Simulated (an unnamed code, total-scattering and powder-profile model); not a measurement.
**A powder scan of ZnCr2P2**

Simulated profile: kinematic lines, pseudo-Voigt shape with a Gaussian part from the instrument and a Lorentzian part 0.9λ/(D cos θ) + 4ε tan θ from the sample; no absorption or asymmetry.

Set-up: Cu Kα1+Kα2 X-rays, λ = 1.5406 Å (Kα1); 5° to 90° in steps of 0.01°; instrument width H² = U tan²θ + V tan θ + W with U = 0.0278, V = -0.00644, W = 0.00323 deg²; strongest peak 30000 counts, Poisson noise, background 0.5 % of it at low angle. The phase is pure ZnCr2P2. A made-up structure: cell and coordinates come from a PBEsol relaxation of a made-up starting structure. Peaks picked from the smoothed scan:

```tsv
2θ (°)	height	FWHM (°)
20.125	7.5	0.149
24.971	7.3	0.165
32.475	1.6	0.197
38.486	100.0	0.296
40.892	7.8	0.221
46.575	36.9	0.250
51.227	0.9	0.255
53.157	6.5	0.282
57.279	7.6	0.300
61.833	10.1	0.323
63.681	4.6	0.323
67.988	7.2	0.351
72.852	5.3	0.379
76.825	4.2	0.414
80.922	8.4	0.455
82.471	1.4	0.378
88.602	1.1	0.505
```

Picked widths are read at half the prominence, so those of peaks with close neighbours or at the end of the range are artefacts. Each line has a Kα2 partner, which isn't picked apart here.

Q: What cell do the peaks give, and how far can it be trusted?

On tetragonal axes (1/d² = (h² + k²)/a² + l²/c²) the peaks free of neighbours at other d are 20.125° = 002, 24.971° = 101, 40.892° = 004, 46.575° = 200, 57.279° = 105, 61.833° = 213, 63.681° = 204, 67.988° = 220, 72.852° = 116, 76.825° = 215, 88.602° = 008. Least squares on the picked positions gives a = 3.8966 Å, c = 8.8224 Å, r.m.s. 0.0074° in 2θ. The other picked peaks are weak, overlap or lie at the end of the range, and are left out of the fit. Where Kα1 and Kα2 aren't resolved the maximum lies above the Kα1 position, which biases the cell low.

The simulation used a = 3.8975 Å, c = 8.8218 Å in I4/mmm, with crystallites of 100 nm and microstrain 0.0005; 25 lines above 0.2 % of the strongest lie in the range and 17 maxima were picked. The fitted edges miss the true ones by up to 0.0009 Å.

All indices obey h+k+l=2n, so the lattice is body-centred (I). The space group sets no further condition on zones or rows. Absences alone leave I4, I-4, I4/m, I422, I4mm, I-4m2, I-42m and I4/mmm; intensities must choose among them.

Cost of the run (unnamed code, cell relaxation, PBEsol, spin-polarised, ZnCr2P2, 5 atoms, k-mesh 10×10×10, cutoff 420 eV): 49 s of wall time on 4 threads of Intel Xeon 6975P-C (Granite Rapids), shared host.

[Logs are printed without paths, hosts, clocks, repeated set-up lines and the standing remarks that a program may print on its own settings, such as how far it seeks lower states.]

[A formula made up here can match a known compound.]
